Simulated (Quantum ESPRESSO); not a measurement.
# VPt3: parallel and opposed starts

Wanted: the moments of VPt3 and the energy of each order that was tried.

Calculated with Quantum ESPRESSO 7.5; PBEsol; plane waves with GBRV 1.5 PBEsol potentials, no spin-orbit coupling.

## (1) Starting point

It takes space group I4/mmm (No. 139, tetragonal). Conventional cell: a = 3.861 Å, b = 3.861 Å, c = 7.824 Å, α = 90.00°, β = 90.00°, γ = 90.00°. V has 12 Pt at 2.73 to 2.75 Å nearest. Nearest to Pt lie 4 V at 2.73 Å and 8 Pt at 2.75 Å. Pt has 8 Pt at 2.73 to 2.75 Å and 4 V at 2.75 Å nearest. Farther neighbours are not listed.

The cell comes from the Crystallography Open Database.

## (2) Start 1: ferro ++++

The signs are those of the starting moments on the seeded atoms, the atoms that are given a moment.

File pw.in:

```
&CONTROL
  calculation = 'scf'
  prefix = 'pwscf'
  outdir = './tmp'
  pseudo_dir = './pseudo'
  disk_io = 'nowf'
  tprnfor = .true.
  tstress = .true.
/
&SYSTEM
  ibrav = 0
  nat = 4
  ntyp = 2
  ecutwfc = 40
  ecutrho = 280
  nbnd = 42
  occupations = 'smearing'
  smearing = 'fd'
  degauss = 0.00734986
  nspin = 2
  starting_magnetization(1) = 0.1154
  starting_magnetization(2) = 0.0375
/
&ELECTRONS
  conv_thr = 8d-09
  electron_maxstep = 150
  mixing_beta = 0.3
/
ATOMIC_SPECIES
V      50.9415 v_pbesol_v1.4.uspp.F.UPF
Pt    195.0840 pt_pbesol_v1.4.uspp.F.UPF
CELL_PARAMETERS bohr
  -3.6481162836    3.6481162836    7.3926085995
   3.6481162836   -3.6481162836    7.3926085995
   3.6481162836    3.6481162836   -7.3926085995
ATOMIC_POSITIONS crystal
V       0.0000000000    0.0000000000    0.0000000000
Pt      0.5000000000    0.5000000000    0.0000000000
Pt      0.7500000000    0.2500000000    0.5000000000
Pt      0.2500000000    0.7500000000    0.5000000000
K_POINTS automatic
10 10 10 0 0 0
```

The run is started by

```
$ OMP_NUM_THREADS=1 mpirun -n 4 pw.x -nk 4 -in pw.in > pw.out
```

What it wrote:

```text
Program PWSCF v.7.5 starts

     Message from routine setup:
     using ibrav=0 with symmetry is DISCOURAGED, use correct ibrav instead

     K-points division:     npool     =       4
     Subspace diagonalization in iterative solution of the eigenvalue problem:

     G-vector sticks info
     --------------------
     sticks:   dense  smooth     PW     G-vecs:    dense   smooth      PW
     Sum        1697     973    345                31151    13465    2929

     Using Slab Decomposition

     bravais-lattice index     =            0
     lattice parameter (alat)  =       9.0149  a.u.
     unit-cell volume          =     393.5456 (a.u.)^3
     number of atoms/cell      =            4
     number of atomic types    =            2
     number of electrons       =        61.00
     number of Kohn-Sham states=           42
     kinetic-energy cutoff     =      40.0000  Ry
     charge density cutoff     =     280.0000  Ry
     scf convergence threshold =      8.0E-09
     mixing beta               =       0.3000
     number of iterations used =            8  plain     mixing
     Exchange-correlation= SLA  PW   PSX  PSC
                           (   1   4  10   8   0   0   0)

     celldm(1)=   9.014886  celldm(2)=   0.000000  celldm(3)=   0.000000
     celldm(4)=   0.000000  celldm(5)=   0.000000  celldm(6)=   0.000000

     crystal axes: (cart. coord. in units of alat)
               a(1) = (  -0.404677   0.404677   0.820045 )
               a(2) = (   0.404677  -0.404677   0.820045 )
               a(3) = (   0.404677   0.404677  -0.820045 )

     reciprocal axes: (cart. coord. in units 2 pi/alat)
               b(1) = (  0.000000  1.235554  0.609723 )
               b(2) = (  1.235554  0.000000  0.609723 )
               b(3) = (  1.235554  1.235554  0.000000 )

     PseudoPot. # 1 for V  read from file:
     v_pbesol_v1.4.uspp.F.UPF
     Pseudo is Ultrasoft + core correction, Zval = 13.0
     Generated by new atomic code, or converted to UPF format
     Using radial grid of  853 points,  6 beta functions with:
                l(1) =   0
                l(2) =   0
                l(3) =   1
                l(4) =   1
                l(5) =   2
                l(6) =   2
     Q(r) pseudized with  8 coefficients,  rinner =    1.100   1.100   1.100
                                                       1.100   1.100

     PseudoPot. # 2 for Pt read from file:
     pt_pbesol_v1.4.uspp.F.UPF
     Pseudo is Ultrasoft + core correction, Zval = 16.0
     Generated by new atomic code, or converted to UPF format
     Using radial grid of  985 points,  6 beta functions with:
                l(1) =   0
                l(2) =   0
                l(3) =   1
                l(4) =   1
                l(5) =   2
                l(6) =   2
     Q(r) pseudized with  8 coefficients,  rinner =    1.300   1.300   1.300
                                                       1.300   1.300

     atomic species   valence    mass     pseudopotential
     V                13.00    50.94150     V ( 1.00)
     Pt               16.00   195.08400     Pt( 1.00)

     Starting magnetic structure
     atomic species   magnetization
     V               0.115
     Pt              0.037

     16 Sym. Ops., with inversion, found

   Cartesian axes

     site n.     atom                  positions (alat units)
         1        V      tau(   1) = (   0.0000000   0.0000000   0.0000000  )
         2        Pt     tau(   2) = (   0.0000000   0.0000000   0.8200446  )
         3        Pt     tau(   3) = (   0.0000000   0.4046769   0.4100223  )
         4        Pt     tau(   4) = (   0.4046769   0.0000000   0.4100223  )

     number of k points=   102  Fermi-Dirac smearing, width (Ry)=  0.0073

     Number of k-points >= 100: set verbosity='high' to print them.

     Dense  grid:    31151 G-vectors     FFT dimensions: (  50,  50,  50)

     Smooth grid:    13465 G-vectors     FFT dimensions: (  40,  40,  40)

     Check: negative core charge=   -0.000001
     Generating pointlists ...
     new r_m :   0.2361 (alat units)  2.1282 (a.u.) for type    1
     new r_m :   0.2361 (alat units)  2.1282 (a.u.) for type    2

     Initial potential from superposition of free atoms

     starting charge      59.4988, renormalised to      61.0000

     negative rho (up, down):  2.917E-01 2.708E-01
     Starting wfcs are   46 randomized atomic wfcs

     Self-consistent Calculation

     iteration #  1     ecut=    40.00 Ry     beta= 0.30
     Davidson diagonalization with overlap
     ethr =  1.00E-02,  avg # of iterations =  3.6

     negative rho (up, down):  2.755E-01 2.599E-01

     total energy              =    -774.67654251 Ry
     estimated scf accuracy    <       7.25389940 Ry

     total magnetization       =     1.30 Bohr mag/cell
     absolute magnetization    =     1.34 Bohr mag/cell

     iteration #  2     ecut=    40.00 Ry     beta= 0.30
     Davidson diagonalization with overlap
     ethr =  1.00E-02,  avg # of iterations =  2.0

     negative rho (up, down):  2.750E-01 2.616E-01

     total energy              =    -776.70827981 Ry
     estimated scf accuracy    <       6.98085781 Ry

     total magnetization       =     0.16 Bohr mag/cell
     absolute magnetization    =     0.17 Bohr mag/cell

     iteration #  3     ecut=    40.00 Ry     beta= 0.30
     Davidson diagonalization with overlap
     ethr =  1.00E-02,  avg # of iterations =  1.1

     negative rho (up, down):  2.646E-01 2.609E-01

     total energy              =    -775.76245902 Ry
     estimated scf accuracy    <       1.70280633 Ry

     total magnetization       =     0.24 Bohr mag/cell
     absolute magnetization    =     0.30 Bohr mag/cell

     [... further iterations left out ...]

     iteration # 22     ecut=    40.00 Ry     beta= 0.30
     Davidson diagonalization with overlap
     ethr =  2.98E-09,  avg # of iterations =  2.4

     negative rho (up, down):  2.618E-01 2.623E-01

     total energy              =    -776.78294578 Ry
     estimated scf accuracy    <       0.00000015 Ry

     total magnetization       =     0.40 Bohr mag/cell
     absolute magnetization    =     0.55 Bohr mag/cell

     iteration # 23     ecut=    40.00 Ry     beta= 0.30
     Davidson diagonalization with overlap
     ethr =  2.46E-10,  avg # of iterations =  3.1

     negative rho (up, down):  2.618E-01 2.623E-01

     total energy              =    -776.78294763 Ry
     estimated scf accuracy    <       0.00000005 Ry

     total magnetization       =     0.41 Bohr mag/cell
     absolute magnetization    =     0.58 Bohr mag/cell

     iteration # 24     ecut=    40.00 Ry     beta= 0.30
     Davidson diagonalization with overlap
     ethr =  7.95E-11,  avg # of iterations =  3.6

     negative rho (up, down):  2.618E-01 2.623E-01

     total energy              =    -776.78295104 Ry
     estimated scf accuracy    <       0.00000011 Ry

     total magnetization       =     0.40 Bohr mag/cell
     absolute magnetization    =     0.56 Bohr mag/cell

     iteration # 25     ecut=    40.00 Ry     beta= 0.30
     Davidson diagonalization with overlap
     ethr =  7.95E-11,  avg # of iterations =  3.2

     negative rho (up, down):  2.618E-01 2.623E-01

     Magnetic moment per site  (integrated on atomic sphere of radius R)
     atom   1 (R=0.236)  charge= 11.3945  magn=  0.4386
     atom   2 (R=0.236)  charge= 13.9945  magn= -0.0246
     atom   3 (R=0.236)  charge= 13.9686  magn= -0.0229
     atom   4 (R=0.236)  charge= 13.9686  magn= -0.0229

     End of self-consistent calculation

     Number of k-points >= 100: set verbosity='high' to print the bands.

     the Fermi energy is    21.5482 ev

!    total energy              =    -776.78295318 Ry
     estimated scf accuracy    <          2.4E-09 Ry
     smearing contrib. (-TS)   =      -0.00914595 Ry
     internal energy E=F+TS    =    -776.77380724 Ry

     The total energy is F=E-TS. E is the sum of the following terms:
     one-electron contribution =    -105.23789310 Ry
     hartree contribution      =     102.04357373 Ry
     xc contribution           =    -189.46436330 Ry
     ewald contribution        =    -584.11512457 Ry

     total magnetization       =     0.41 Bohr mag/cell
     absolute magnetization    =     0.57 Bohr mag/cell

     convergence has been achieved in  25 iterations

     negative rho (up, down):  2.618E-01 2.623E-01

     Forces acting on atoms (cartesian axes, Ry/au):

     atom    1 type  1   force =     0.00000000    0.00000000    0.00000000
     atom    2 type  2   force =    -0.00000000   -0.00000000    0.00000000
     atom    3 type  2   force =     0.00000000    0.00000000   -0.00000000
     atom    4 type  2   force =     0.00000000    0.00000000   -0.00000000

     Total force =     0.000000     Total SCF correction =     0.000000

     Computing stress (Cartesian axis) and pressure

     negative rho (up, down):  2.618E-01 2.623E-01
          total   stress  (Ry/bohr**3)                   (kbar)     P=      -44.32
  -0.00030909  -0.00000000  -0.00000000          -45.47       -0.00       -0.00
   0.00000000  -0.00030909   0.00000000            0.00      -45.47        0.00
  -0.00000000   0.00000000  -0.00028565           -0.00        0.00      -42.02

=------------------------------------------------------------------------------=
   JOB DONE.
=------------------------------------------------------------------------------=
```

Elapsed: 3.8 min, on 4 MPI ranks of Intel Xeon Platinum 8375C at 2.90GHz (Ice Lake), shared host; peak memory 0.64 GiB; 15 min of CPU time.

Spin moment in the atom's sphere by atom:

```tsv
atom	spin moment in the atom's sphere (μB)
V1	0.439
Pt2	-0.025
Pt3	-0.023
Pt4	-0.023
```

This step gave:

| Quantity | Value |
| --- | --- |
| smearing term TS | 0.1244 eV |
| pressure | -4.432 GPa |
| magnetization | 0.407 μB |
| absolute magnetization | 0.569 μB |
| final state | ferromagnetic |

The typed signs were not kept.

## (3) Run 2, typed as antiferro q=(0,1/2,0) +−+−+−+−

The cell is doubled to 8 atoms to hold this order. The wavevector q is in fractions of the reciprocal vectors of the crystal's primitive cell, as the cells of these inputs are built from it; moments change sign between cells as cos(2π q·R).

File pw.in:

```
&CONTROL
  calculation = 'scf'
  prefix = 'pwscf'
  outdir = './tmp'
  pseudo_dir = './pseudo'
  disk_io = 'nowf'
  tprnfor = .true.
  tstress = .true.
/
&SYSTEM
  ibrav = 0
  nat = 8
  ntyp = 4
  ecutwfc = 40
  ecutrho = 280
  nbnd = 76
  occupations = 'smearing'
  smearing = 'fd'
  degauss = 0.00734986
  nspin = 2
  starting_magnetization(1) = 0.1154
  starting_magnetization(2) = -0.1154
  starting_magnetization(3) = 0.0375
  starting_magnetization(4) = -0.0375
/
&ELECTRONS
  conv_thr = 1.6d-08
  electron_maxstep = 150
  mixing_beta = 0.3
/
ATOMIC_SPECIES
V1     50.9415 v_pbesol_v1.4.uspp.F.UPF
V2     50.9415 v_pbesol_v1.4.uspp.F.UPF
Pt1   195.0840 pt_pbesol_v1.4.uspp.F.UPF
Pt2   195.0840 pt_pbesol_v1.4.uspp.F.UPF
CELL_PARAMETERS bohr
  -3.6481162836    3.6481162836    7.3926085995
   7.2962325672   -7.2962325672   14.7852171991
   3.6481162836    3.6481162836   -7.3926085995
ATOMIC_POSITIONS crystal
V1      0.0000000000    0.0000000000    0.0000000000
V2      0.0000000000    0.5000000000    0.0000000000
Pt1     0.5000000000    0.2500000000    0.0000000000
Pt2     0.5000000000    0.7500000000    0.0000000000
Pt1     0.7500000000    0.1250000000    0.5000000000
Pt2     0.7500000000    0.6250000000    0.5000000000
Pt1     0.2500000000    0.3750000000    0.5000000000
Pt2     0.2500000000    0.8750000000    0.5000000000
K_POINTS automatic
10 5 10 0 0 0
```

What it wrote:

```text
     [... lines left out ...]
Program PWSCF v.7.5 starts
     [... lines left out ...]
     number of atoms/cell      =            8
     [... lines left out ...]
     number of electrons       =       122.00
     number of Kohn-Sham states=           76
     kinetic-energy cutoff     =      40.0000  Ry
     charge density cutoff     =     280.0000  Ry
     scf convergence threshold =      1.6E-08
     [... lines left out ...]
      2 Sym. Ops. (no inversion) found
     [... lines left out ...]
     number of k points=   141  Fermi-Dirac smearing, width (Ry)=  0.0073
     [... lines left out ...]
     iteration # 27     ecut=    40.00 Ry     beta= 0.30
     [... lines left out ...]
[key lines of the parts left out:]
total energy              =   -1553.56564798 Ry
total magnetization       =     0.00 Bohr mag/cell
```

Elapsed: 26 min, on 4 MPI ranks; peak memory 1.8 GiB.

Residual by cycle:

cycle, log10 residual and a bar from the least value:
```
        1        2.3 ##############################
        3        1.7 ############################
        6        1.5 ###########################
        8        0.5 ########################
       10       -0.4 #####################
       12       -1.6 #################
       15       -2.1 ###############
       17       -3.1 ###########
       19       -4.1 ########
       21       -4.8 #####
       24       -5.6 ###
       26       -6.4
```

The run was cut off at its time limit.

After 26 cycles the residual stands at 4.1e-7.

## (4) Start 3: antiferro q=(0,1/2,0) +−+−−++−

The cell is doubled to 8 atoms to hold this order.

Changes to pw.in since step 3:

```diff
@@ -44,4 +44,4 @@
 Pt2     0.5000000000    0.7500000000    0.0000000000
-Pt1     0.7500000000    0.1250000000    0.5000000000
-Pt2     0.7500000000    0.6250000000    0.5000000000
+Pt2     0.7500000000    0.1250000000    0.5000000000
+Pt1     0.7500000000    0.6250000000    0.5000000000
 Pt1     0.2500000000    0.3750000000    0.5000000000
```

What it wrote:

```text
     [... lines left out ...]
Program PWSCF v.7.5 starts
     [... lines left out ...]
     number of atoms/cell      =            8
     [... lines left out ...]
     number of electrons       =       122.00
     number of Kohn-Sham states=           76
     kinetic-energy cutoff     =      40.0000  Ry
     charge density cutoff     =     280.0000  Ry
     scf convergence threshold =      1.6E-08
     [... lines left out ...]
      2 Sym. Ops. (no inversion) found
     [... lines left out ...]
     number of k points=   141  Fermi-Dirac smearing, width (Ry)=  0.0073
     [... lines left out ...]
     iteration # 28     ecut=    40.00 Ry     beta= 0.30
     [... lines left out ...]
     Magnetic moment per site  (integrated on atomic sphere of radius R)
     atom   1 (R=0.236)  charge= 11.3924  magn=  0.0001
     atom   2 (R=0.236)  charge= 11.3924  magn= -0.0002
     atom   3 (R=0.236)  charge= 13.9947  magn=  0.0000
     atom   4 (R=0.236)  charge= 13.9947  magn= -0.0000
     atom   5 (R=0.236)  charge= 13.9682  magn=  0.0000
     atom   6 (R=0.236)  charge= 13.9682  magn= -0.0000
     atom   7 (R=0.236)  charge= 13.9682  magn= -0.0000
     atom   8 (R=0.236)  charge= 13.9683  magn=  0.0000
     [... lines left out ...]
     the Fermi energy is    21.5607 ev
!    total energy              =   -1553.56564800 Ry
     estimated scf accuracy    <          6.1E-09 Ry
     smearing contrib. (-TS)   =      -0.01897653 Ry
     [... lines left out ...]
     total magnetization       =    -0.00 Bohr mag/cell
     absolute magnetization    =     0.00 Bohr mag/cell
     convergence has been achieved in  28 iterations
     [... lines left out ...]
     Total force =     0.000011     Total SCF correction =     0.000154
     [... lines left out ...]
          total   stress  (Ry/bohr**3)                   (kbar)     P=      -46.20
     [... lines left out ...]
```

The job ended after 26 min (4 MPI ranks; peak memory 1.8 GiB; 1.7 h of CPU time).

Spin moment in the atom's sphere by atom:

```tsv
atom	spin moment in the atom's sphere (μB)
V1	0.0001
V2	-0.0002
Pt3	0.0000
Pt4	0.0000
Pt5	0.0000
Pt6	0.0000
Pt7	0.0000
Pt8	0.0000
```

Read from the output:

* smearing term TS: 0.2582 eV
* pressure: -4.620 GPa
* magnetization: 0 μB
* absolute magnetization: 0 μB
* final state: non-magnetic

[end of part 1 of 2]

[Logs and program files are shortened in this print: banners, set-up blocks, solver, clock and traceback lines can be left out without a mark of their own.]

[Logs are printed without paths, hosts, clocks, repeated set-up lines and the standing remarks that a program may print on its own settings, such as how far it seeks lower states.]

[Hosts, paths, dates, database ids (printed as entryN), source tags and the programs' standing remarks are cut or masked in the printed files.]

[Where a cell is said to come from a database of computed structures, the database is the Materials Project.]
